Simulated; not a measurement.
**Ionisation potential and electron affinity of Ge5H (hydrogen-terminated (111) film, 10 layers)**

Aim: where the band edges of Ge5H (hydrogen-terminated (111) film, 10 layers) lie below the vacuum, level by level.

Program: an electronic-structure code. Level of theory: density functionals and G0W0, plane waves, PAW, Coulomb interaction cut off across the vacuum. Results are calculated unless marked as measured.

## 1. The starting structure

The cell holds 12 atoms: 10 Ge and 2 H. Its edges and angles: a = 4.001 Å, b = 4.001 Å, c = 57.000 Å, α = 90.0°, β = 90.0°, γ = 120.0°. It derives from Ge. Vacuum lies along c.

Structure file:

```cif
data_structure
_symmetry_space_group_name_H-M 'P 1'
_symmetry_Int_Tables_number 1
_cell_length_a 4.0008
_cell_length_b 4.0008
_cell_length_c 57.0000
_cell_angle_alpha 90.000
_cell_angle_beta 90.000
_cell_angle_gamma 120.000
_cell_volume 790.14
loop_
_atom_site_label
_atom_site_type_symbol
_atom_site_fract_x
_atom_site_fract_y
_atom_site_fract_z
_atom_site_occupancy
Ge1 Ge 0.33333 0.66667 0.37885 1
Ge2 Ge 0.00000 0.00000 0.39257 1
Ge3 Ge 0.00000 0.00000 0.43545 1
Ge4 Ge 0.66667 0.33333 0.44980 1
Ge5 Ge 0.66667 0.33333 0.49282 1
Ge6 Ge 0.33333 0.66667 0.50718 1
Ge7 Ge 0.33333 0.66667 0.55020 1
Ge8 Ge 0.00000 0.00000 0.56455 1
Ge9 Ge 0.00000 0.00000 0.60743 1
Ge10 Ge 0.66667 0.33333 0.62115 1
H11 H 0.33333 0.66667 0.35161 1
H12 H 0.66667 0.33333 0.64839 1
```

The structure was relaxed with PBEsol (ions only). The runs that relaxed it are not among those shown. The Coulomb interaction is cut off across the vacuum.

## 2. PBEsol, 6×6×1 mesh

Levels along a band path, at the cheap level, show where the edges lie and whether the meshes to come will hold them.

This step: DFT, PBEsol, plane waves, PAW; PAW set soft_1.

Contents of input.yaml:

```yaml
crystal:
  lattice:
    - [4.000810168, 0.0, 0.0]
    - [-2.000405084, 3.4648032412, 0.0]
    - [0.0, 0.0, 57.0]
  atoms:
    - { symbol: Ge, position: [0.3333333333, 0.6666666667, 0.3788484004] }
    - { symbol: Ge, position: [0.0, 0.0, 0.3925667021] }
    - { symbol: Ge, position: [0.0, 0.0, 0.4354536141] }
    - { symbol: Ge, position: [0.6666666667, 0.3333333333, 0.4498048235] }
    - { symbol: Ge, position: [0.6666666667, 0.3333333333, 0.4928244269] }
    - { symbol: Ge, position: [0.3333333333, 0.6666666667, 0.5071755731] }
    - { symbol: Ge, position: [0.3333333333, 0.6666666667, 0.5501951765] }
    - { symbol: Ge, position: [0.0, 0.0, 0.5645463859] }
    - { symbol: Ge, position: [0.0, 0.0, 0.6074332979] }
    - { symbol: Ge, position: [0.6666666667, 0.3333333333, 0.6211515996] }
    - { symbol: H, position: [0.3333333333, 0.6666666667, 0.3516051831] }
    - { symbol: H, position: [0.6666666667, 0.3333333333, 0.6483948169] }
  periodic: [true, true, false]
kpoints:
  mp_grid: { grid: [6, 6, 1] }
  band_path:
    path:
      - [0, 0, 0]
      - [0.5, 0, 0]
      - [0.3333333333333, 0.3333333333333, 0]
      - [0, 0, 0]
    npoints: 10
hamiltonian:
  xc: pbesol
  pseudopotentials: { kind: paw, paw: { folder: soft_1 }, xc_functional: pbe }
scf:
  occupations: { method: fermi_dirac, width: 0.02 }
  n_extra_bands: 8
output:
  eigenvalues: true
  forces: true
  stress: true
  write_density: true
  write_potential: true
  elf: true
  volumetric_format: npy
```

Started as:

```sh
dft run input.yaml --threads 3 --pin off --max-ram 92160MiB --backend cuda --events-out ev --progress --plain --runs-dir out --devices 1 --max-vram 13GiB
```

Numbers of over 12 decimals in the logs are rounded to 6 here.

The log of the run:

```text
scf.n_extra_bands = 8 over 71 filled bands (N_el = 142.0): the run solves 79 bands
GPUs: using 1 of 1 available (devices: 1).
Engine: dft, x86_64-unknown-linux-gnu
Pseudopotentials: kind: paw
Pseudopotential: Ge, paw, valence charge 14, recommended cutoff 420 eV (normal), soft_1/Ge.paw
Pseudopotential: H, paw, valence charge 1, recommended cutoff 420 eV (normal), soft_1/H.paw
Functional definition: PBEsol
  exchange = pbesol_x
  correlation = pbesol_c
device memory: the entry about to start is reckoned to put 7.2 GiB on a device that reports 54.5 GiB free (of which the cap on the GPU budget leaves the run 13.0 GiB)
GPU FFT provider: cuFFT
GPU libraries: cuBLAS 13.8.2, cuFFT 12.4.0, cuSOLVER 12.3.4
Crystal: 12 atoms, lattice volume = 790.135 Å³
Basis set: ecut = 420 eV, 15563 PW (Γ), exchange–correlation on 54×54×768 points (8 copies of the dense FFT grid, shifted against one another)
Bands: 79, of which v1, the nominal top of the filled ones, is band 71 counted from 1 (70 counted from 0)
Symmetry: 12 space group operations
Space group: P-3m1 (ITA 164), of the structure as read, at distance tolerance 9.2e-5 Å
k-points: 7 of 36
Non-local potential: Ge, projectors of the file, l = 0: 2, l = 1: 2, l = 2: 3, l = 3: 1
Non-local potential: H, projectors of the file, l = 0: 2, l = 1: 1
PAW form: soft (Blöchl's): semilocal exchange-correlation on the pseudo side does not see the compensation charge
PAW frozen core: Ge, regenerated for the run's functional, and the local potential with it (the file was generated under x = pbe(κ = 0.804, μ = 0.219515), c = pbe(β = 0.066725))
PAW one-centre angular grid: Ge, 590 points (default); XC on 64 Gauss nodes
PAW one-centre angular grid: H, 110 points (default); XC on 64 Gauss nodes
Initial density: superposition of atomic densities (neutral atoms: chi_scale 0, normalization atom)
Initial wavefunctions: pseudopotential atomic-orbital guess
GPU buffer pool allocated for 279936 grid points (all kernels)
GPU transforms: local potential and band sums: pruned to the plane-wave sphere, on 27×27×384
Functional: x = pbesol(κ = 0.804, μ = 0.123457), c = pbesol(β = 0.046)
iter 1 solved again at ethr=2.52e-3 eV; its pass at ethr=3.10e-3 eV (dr2=3.57e0 eV) is discarded
SCF iter   1: F=—  HF=-42566.442945 eV  |F-HF|=—  |Δ(HF+E_count)|=         —  Δρ=2.33e-2  dr2=3.54e0  ethr=2.52e-3  ⟨swp⟩=1.1  Hψ=3154  notcnv=0
preconditioner: auto → Resta (q_TF=auto, 2.050 Å⁻¹)  ε∞=1.6  [insulator: Δε(μ)=0.388 eV  Ē_g=21.182 eV  σ=0.020 eV  W_gap=1.00  n_scr=138 (ndim 8)  ℏωp=15.7 eV  f_vac=0.675  D(μ)=0.00/eV (n_scr^D=0)  ε∞_Penn≈1.6  vacuum switching on, ρ_ref=3.3e-2 e/Å³]
SCF iter   2: F=—  HF=-42565.795933 eV  |F-HF|=—  |Δ(HF+E_count)|=   6.47e-1  Δρ=1.12e-2  dr2=8.15e-1  ethr=2.49e-3  ⟨swp⟩=3.0  Hψ=739  notcnv=0
SCF iter   3: F=—  HF=-42565.791543 eV  |F-HF|=—  |Δ(HF+E_count)|=   4.39e-3  Δρ=3.13e-3  dr2=1.73e0  ethr=5.74e-4  ⟨swp⟩=4.1  Hψ=1119  notcnv=0  defer=9
SCF iter   4: F=—  HF=-42565.642621 eV  |F-HF|=—  |Δ(HF+E_count)|=   1.49e-1  Δρ=1.37e-3  dr2=4.42e-2  ethr=5.74e-4  ⟨swp⟩=4.1  Hψ=967  notcnv=0  defer=11
SCF iter   5: F=—  HF=-42565.638416 eV  |F-HF|=—  |Δ(HF+E_count)|=   4.20e-3  Δρ=7.01e-4  dr2=3.49e-3  ethr=3.12e-5  ⟨swp⟩=4.1  Hψ=869  notcnv=0  defer=13
SCF iter   6: F=—  HF=-42565.638727 eV  |F-HF|=—  |Δ(HF+E_count)|=   3.11e-4  Δρ=2.57e-4  dr2=3.00e-4  ethr=2.46e-6  ⟨swp⟩=3.0  Hψ=792  notcnv=0  defer=13
SCF iter   7: F=—  HF=-42565.638811 eV  |F-HF|=—  |Δ(HF+E_count)|=   8.38e-5  Δρ=4.18e-5  dr2=3.67e-5  ethr=2.12e-7  ⟨swp⟩=3.0  Hψ=1112  notcnv=0  defer=13
SCF iter   8: F=—  HF=-42565.639083 eV  |F-HF|=—  |Δ(HF+E_count)|=   2.72e-4  Δρ=1.53e-5  dr2=1.87e-6  ethr=2.59e-8  ⟨swp⟩=2.3  Hψ=675  notcnv=0  defer=13
SCF iter   9: F=—  HF=-42565.639084 eV  |F-HF|=—  |Δ(HF+E_count)|=   1.28e-6  Δρ=3.18e-6  dr2=3.17e-7  ethr=1.31e-9  ⟨swp⟩=3.9  Hψ=1186  notcnv=0  defer=13
SCF iter  10: F=-42565.639084 eV  HF=-42565.639084 eV  |F-HF|=4.98e-8  |Δ(HF+E_count)|=   2.07e-8  Δρ=1.06e-6  dr2=4.90e-8  ethr=7.04e-11  ⟨swp⟩=21.7  Hψ=5742  notcnv=0
SCF 1 converged in 10 iterations: F = -42565.639084 eV  dr2 = 4.90e-8
[...]
device memory: the entry about to start is reckoned to put 5.2 GiB on a device that reports 49.9 GiB free (of which the cap on the GPU budget leaves the run 13.0 GiB)
NSCF: frozen V_eff on 31 k-points
WARN: The output density's exchange-correlation potential varies sharply where the density is thin. Do not read a vacuum level from v_tot or v_xc, or from such a field of the output density. On a cell that repeats whose density bears no net charge and no dipole along the vacuum's axis use v_es (v_loc + v_h of the components); under efield.dipole_correction with no amplitude use v_es + v_field, which holds any externa [...]
SCF converged after 10 iterations
Free energy (F): -42565.639084 eV
Harris-Foulkes:  -42565.639084 eV  (|F-HF|=4.98e-8)
Internal energy: -42565.639069 eV  (E = F + TS)
E sigma→0 (E₀):  -42565.639076 eV
Entropy (-TS):   -0.000015 eV (-0.001 meV/atom)
Fermi energy:    -4.121549 eV
--- Per-component energies (eV) ---
  E_band       = -3295.210461
  E_kinetic    = 954.503025
  E_local      = -1181370.977689  (includes V_loc(G=0)·N_el)
  E_nonlocal   = 2198.794624
  E_hartree    = 589260.459860
  E_xc         = -726.896124
  E_vxc        = -672.474239  (∫ρ·V_xc dr)
  E_paw        = -19729.350371  (= ΣΔE_a)
  E_vpaw       = -2925.849139  (= ΣTr[D̂ρ^β])
  E_aug_tail   = -0.001603  (compensation charges beyond the density's cutoff)
  E_ewald      = 566838.649831
  E_core_change = 9.179378  (= ΣΔE_core)
  E_smearing   = -0.000015  (= −TS)
  E_closure    = 0.000000  (closes the sum)
  Σ components = -42565.639084   (vs F -42565.639084, Δ=0.00e0)
--- Forces (eV/Å), atoms counted from 1 ---
  atom   1  Ge     0.00000000    -0.00000000     0.00253987
  atom   2  Ge     0.00000000     0.00000000     0.00422554
  atom   3  Ge     0.00000000    -0.00000000    -0.00247936
  atom   4  Ge     0.00000000     0.00000000     0.00065954
  atom   5  Ge     0.00000000    -0.00000000    -0.00009664
  atom   6  Ge     0.00000000     0.00000000     0.00009664
  atom   7  Ge     0.00000000    -0.00000000    -0.00065954
  atom   8  Ge     0.00000000     0.00000000     0.00247936
  atom   9  Ge     0.00000000    -0.00000000    -0.00422554
  atom  10  Ge     0.00000000     0.00000000    -0.00253987
  atom  11  H      0.00000000     0.00000000    -0.00429152
  atom  12  H      0.00000000    -0.00000000     0.00429152
  max |Σ_I F_I| component: 1.85e-17 eV/Å
--- 2D stress c σ (N/m, compression-positive) ---
        0.768445       0.000000       0.000000
        0.000000       0.768445       0.000000
        0.000000       0.000000       0.000000
  P = ½ c Tr σ = 0.7684 N/m
--- Band table (eV; the first three rows and the last of 7) ---
  k-point 0: bands = [... 67 lower, -4.6076, -4.6076, -4.2783, -4.2783, -3.9787, -3.8180, -3.7065, -3.5114, ... 4 higher]
  k-point 1: bands = [... 67 lower, -5.5069, -5.1292, -5.0786, -4.7208, -2.8419, -2.5534, -2.5201, -2.4290, ... 4 higher]
  k-point 2: bands = [... 67 lower, -6.2426, -5.7924, -5.7643, -5.4199, -3.3672, -3.3249, -3.0369, -2.6929, ... 4 higher]
  k-point 6: bands = [... 67 lower, -6.9323, -6.7138, -6.7138, -6.6278, -2.3630, -2.3630, -2.3166, -1.3492, ... 4 higher]
  ° read free of the cell's end (the report's vacuum.weakly_bound_levels)
```

Elapsed: 15 s, on 1 × NVIDIA H100 80GB HBM3 (shared by 6 runs) with 3 threads of AMD EPYC 7R13 (Zen 3), shared host; peak memory 1.3 GiB; 15 s of CPU time.

Reading the cycles: dr2 is the Hartree energy of the density residual (eV), the measure of convergence; HF is the Harris–Foulkes estimate of the energy, which meets the free energy F at convergence.

Numbers from this step:

```yaml
filled_bands: 71
gap: 0.2996 eV
valence_top_at: Γ
conduction_bottom_at: Γ
least_direct_gap: 0.2996 eV
cell_height: 57 Å
thickness_between_outer_atoms: 16.92 Å
ionisation_potential_top_face: 4.278 eV
electron_affinity_top_face: 3.979 eV
```

The gap is direct, at Γ.

The planar mean of the electrostatic potential energy by height above the sheet's middle:

height above the sheet's middle (Å), planar mean of the electrostatic potential energy (eV) and a bar from the least value:
```
      -12        0.0 ##############################
      -11        0.0 ##############################
      -10        0.0 ##############################
       -9       -0.6 #############################
       -8       -2.1 #########################
       -7       -9.8 ######
       -6       -9.5 #######
       -5       -2.4 ########################
       -4       -8.0 ##########
       -3      -11.2 ##
       -2       -3.7 #####################
       -1       -6.1 ###############
        0      -12.2 
        1       -6.1 ###############
        2       -3.7 #####################
        3      -11.2 ##
        4       -8.0 ##########
        5       -2.4 ########################
        6       -9.5 #######
        7       -9.8 ######
        8       -2.1 #########################
        9       -0.6 #############################
       10        0.0 ##############################
       11        0.0 ##############################
       12        0.0 ##############################
```

## 3. HSE06, 6×6×1 mesh

The screened hybrid is the usual rung above semilocal functionals: a quarter of exact exchange, cut off beyond a few ångström.

This step: DFT, HSE06, plane waves, PAW; PAW set soft_1.

Changes to input.yaml since step 2:

```diff
@@ -22,13 +22,9 @@
   band_path:
-    path:
-      - [0, 0, 0]
-      - [0.5, 0, 0]
-      - [0.3333333333333, 0.3333333333333, 0]
-      - [0, 0, 0]
-    npoints: 10
+    path: [[0.0, 0.0, 0.0], [0.5, 0.0, 0.0], [0.3333333333, 0.3333333333, 0.0]]
+    npoints: 1
 hamiltonian:
-  xc: pbesol
-  pseudopotentials: { kind: paw, paw: { folder: soft_1 }, xc_functional: pbe }
+  xc: hse06
+  pseudopotentials: { kind: paw, paw: { folder: soft_1 } }
 scf:
-  occupations: { method: fermi_dirac, width: 0.02 }
+  occupations: { method: fixed }
   n_extra_bands: 8
@@ -36,7 +32 @@
   eigenvalues: true
-  forces: true
-  stress: true
-  write_density: true
-  write_potential: true
-  elf: true
-  volumetric_format: npy
```

The log of the run:

```text
[...]
GPUs: using 1 of 1 available (devices: 1).
[...]
davidson cushion auto → on  (no smearing: the cushion is to keep the highest requested band from converging to the state above it; pin scf.eigensolver.cushion to override)
[...]
GPU FFT provider: cuFFT
GPU libraries: cuBLAS 13.8.2, cuFFT 12.4.0, cuSOLVER 12.3.4
Crystal: 12 atoms, lattice volume = 790.135 Å³
Basis set: ecut = 420 eV, 15563 PW (Γ)
Bands: 79, of which v1, the nominal top of the filled ones, is band 71 counted from 1 (70 counted from 0)
Symmetry: 12 space group operations
[...]
k-points: 7 of 36
[...]
GPU buffer pool allocated for 279936 grid points (all kernels)
[...]
SCF iter   9: F=-42980.939714 eV  HF=-42980.939718 eV  |F-HF|=4.08e-6  |Δ(HF+E_count)|=   1.04e-5  Δρ=9.74e-6  dr2=3.05e-6  ethr=9.08e-8  ⟨swp⟩=4.1  Hψ=1340  notcnv=0
SCF 1 stopped early in 9 iterations: F = -42980.939714 eV  dr2 = 3.05e-6
[...]
NSCF: frozen V_eff on 3 k-points
hybrid SCF converged: 2 outer / 10 inner (+9 warm-up), last move |dexx| = 6.41e-6 eV, tail = 3.22e-7 eV
Stability not checked: this state was not tested for a lower state beside it, because the functional holds exact exchange (a hybrid, or Hartree-Fock), whose exchange loop this test does not read (fock_operator; see scf.lower_state_search)
Free energy (F): -42989.956149 eV
Frozen-core exchange: fock
[...]
Internal energy: -42989.956149 eV  (E = F + TS)
E sigma→0 (E₀):  -42989.956149 eV
Fermi energy:    -4.625879 eV
[...]
--- Band table (eV; the first three rows and the last of 7) ---
  k-point 0: bands = [... 67 lower, -4.9751, -4.9751, -4.6259, -4.6259, -3.6250, -3.4562, -3.2396, -3.1117, ... 4 higher]
  k-point 1: bands = [... 67 lower, -5.9447, -5.5241, -5.4798, -5.0966, -2.4309, -2.2275, -2.1979, -2.0705, ... 4 higher]
  k-point 2: bands = [... 67 lower, -6.7518, -6.2605, -6.2090, -5.8580, -3.0950, -2.9737, -2.7423, -2.3748, ... 4 higher]
  k-point 6: bands = [... 67 lower, -7.4848, -7.2552, -7.2552, -7.1662, -2.0188, -2.0188, -1.9545, -0.8846, ... 4 higher]
  the weakly bound empty levels are not read free of the cell's end (exact_exchange)
```

Elapsed: 2 min, on 1 × NVIDIA H100 80GB HBM3 (shared by 6 runs) with 3 threads; peak memory 2.5 GiB; 2.8 min of CPU time.

Numbers from this step:

```
gap                             : 1.001 eV
valence top at                  : Γ
conduction bottom at            : Γ
least direct gap                : 1.001 eV
cell height                     : 57 Å
thickness between outer atoms   : 16.92 Å
ionisation potential (top face) : 4.626 eV
electron affinity (top face)    : 3.625 eV
exact-exchange fraction         : 0.25
```

The gap stands +0.70 eV against PBEsol.

[end of part 1 of 2]

[Paths, hosts, dates, memory and timing lines, banners, echoed tables and standing remarks are left out of the program output.]

[Logs are printed without paths, hosts, clocks, repeated set-up lines and the standing remarks that a program may print on its own settings, such as how far it seeks lower states.]

[Runs of the session that timed out or met a known fault of the program may be left out.]

[Cells called generated may have been cut or substituted from an entry of the Crystallography Open Database or the Materials Project.]

[Hosts, paths, dates, database ids (printed as entryN), source tags and the programs' standing remarks are cut or masked in the printed files.]
